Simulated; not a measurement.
The system is InSe monolayer.

The cell holds 4 atoms: 2 In and 2 Se. Its edges and angles: a = 3.996 Å, b = 3.996 Å, c = 34.100 Å, α = 90.0°, β = 90.0°, γ = 120.0°. It derives from InSe. Vacuum lies along c.

```xyz
4
Lattice="3.9961 0.0000 0.0000 -1.9980 3.4607 0.0000 0.0000 0.0000 34.1000" Properties=species:S:1:pos:R:3
In    0.0000    2.3071   12.3867
In    0.0000    2.3071    9.6133
Se    1.9980    1.1536   13.6698
Se    1.9980    1.1536    8.3302
```

Level of theory: DFT PBEsol, scalar-relativistic, plane waves, PAW; PAW set soft_1. Run with cutoff 420 eV, 9×9×1 k-mesh, fixed occupations, PAW set soft 1. Values taken over the cell's volume include its vacuum. Dielectric tensors refer to the cell with its vacuum. The PAW files were made for PBE and serve the other functionals too. The starting cell was built on a prototype and not taken from a measurement.

Q: Predict the Born charge (rows field, columns displacement).

Neutrality makes the Born charges add up to zero. The most electronegative element, Se, alone carries negative charge. Symmetry leaves 2 kinds of site among the 4 atoms, and equivalent atoms share their principal values. Mean Born charge (rows field, columns displacement): In1 1.64, Se3 -1.64 e.

Born charge (rows field, columns displacement) (e), principal values of the symmetric part by kind of site:

```csv
atom,atoms with these values,low,middle,high,mean
In1,2,0.17,2.38,2.38,1.64
Se3,2,-2.38,-2.38,-0.17,-1.64
```

In full for In1:

```
2.38 0.00 0.00
0.00 2.38 0.00
0.00 0.00 0.17
```

Cost of the run (DFPT phonons and Raman tensors, PBEsol, InSe, 4 atoms, k-mesh 9×9×1, cutoff 420 eV): 40 min of wall time on 4 threads of Arm Neoverse V1, shared host.

[Logs are printed without paths, hosts, clocks, repeated set-up lines and the standing remarks that a program may print on its own settings, such as how far it seeks lower states.]

[Hosts, paths, dates, database ids (printed as entryN), source tags and the programs' standing remarks are cut or masked in the printed files.]
